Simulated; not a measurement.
# 1T-ZnBrI under H-SiSi-F chair, AC: dipole of the cell against applied field, fitted and tested on a withheld row

System: 1T-ZnBrI under H-SiSi-F chair, AC, 1 I, 1 Zn, 1 Br, 1 F, 2 Si and 1 H in the cell. Cell as run: a = 3.854, b = 3.854, c = 28.150 Å, angles 90.0, 90.0, 120.0°, 7 atoms. From the study “Stack of 1T-ZnBrI under H-SiSi-F chair, shifted by two thirds of the diagonal in a perpendicular field”.

Method: plane-wave DFT, PBEsol-D3(BJ), built-in PAW; response to a field along the normal, atoms held. The program's warnings: xc potential rough in thin density. Semilocal functionals give gaps that are too small, and excitons are not included. The field series itself is without spin-orbit coupling.

The table, with one value held back:

```
applied field (V/Å)  dipole of the cell (e·Å)
               -0.3                   -0.0685
               -0.1                    0.0567
                  0                         ?
                0.1                    0.1788
                0.5                    0.4217
```

Choose a law, fit it, and give the withheld dipole of the cell (applied field = 0 V/Å).

**Law.** In a weak field the induced dipole is proportional to the field, so the points should lie on a straight line whose intercept is the permanent dipole. In symbols, p = c0 + c1 F, with dipole of the cell in e·Å.

**Fit.** Least squares on 4 rows: the means are 0.05 for F and 0.147175 for the value; the sums about the means are Sxx = 0.35 and Sxy = 0.214175. So c1 = Sxy/Sxx = 0.611929 and c0 = 0.147175 − c1 × 0.05 = 0.116579.

```
applied field (V/Å)  computed       fit  computed − fit
               -0.3   -0.0685  -0.06700        -0.00150
               -0.1    0.0567   0.05539         0.00131
                0.1    0.1788   0.17777         0.00103
                0.5    0.4217   0.42254        -0.00084
```

The slope, 0.612 e Å²/V, is the response of the cell; times 14.40 eV Å it is a polarisability volume α of 8.81 Å³. Over the cell's area of 12.87 Å², 4πα/A = 8.61 Å, which in a slab model is d (1 − 1/ε).

**Prediction.** At applied field = 0 V/Å the law predicts 0.11658 e·Å. The computed value is 0.1178 e·Å, 0.00122 above the prediction (1.0 % of it). The row lies between fitted rows, so this is an interpolation. The miss is about equal to the rms residual of the fit, 0.00120.

Measured cost of this study's runs, whether or not they are used above (PBEsol-D3(BJ), ZnSi2HIBrF, 7 atoms, k-mesh 18×18×1, cutoff 420 eV), all on 4 threads of Arm Neoverse V1, shared host:

| run | runs | wall time |
| --- | --- | --- |
| SCF, bands and DOS | 2 | 48 to 50 s each |
| SCF and bands | 3 | 28 s each |

[Logs are printed without paths, hosts, clocks, repeated set-up lines and the standing remarks that a program may print on its own settings, such as how far it seeks lower states.]

[Hosts, paths, dates, database ids (printed as entryN), source tags and the programs' standing remarks are cut or masked in the printed files.]

[Maps of the electrostatic potential energy from the program leave out the sawtooth potential of an applied field or a dipole correction, so their vacuum need not be flat; planar profiles and work functions include it.]
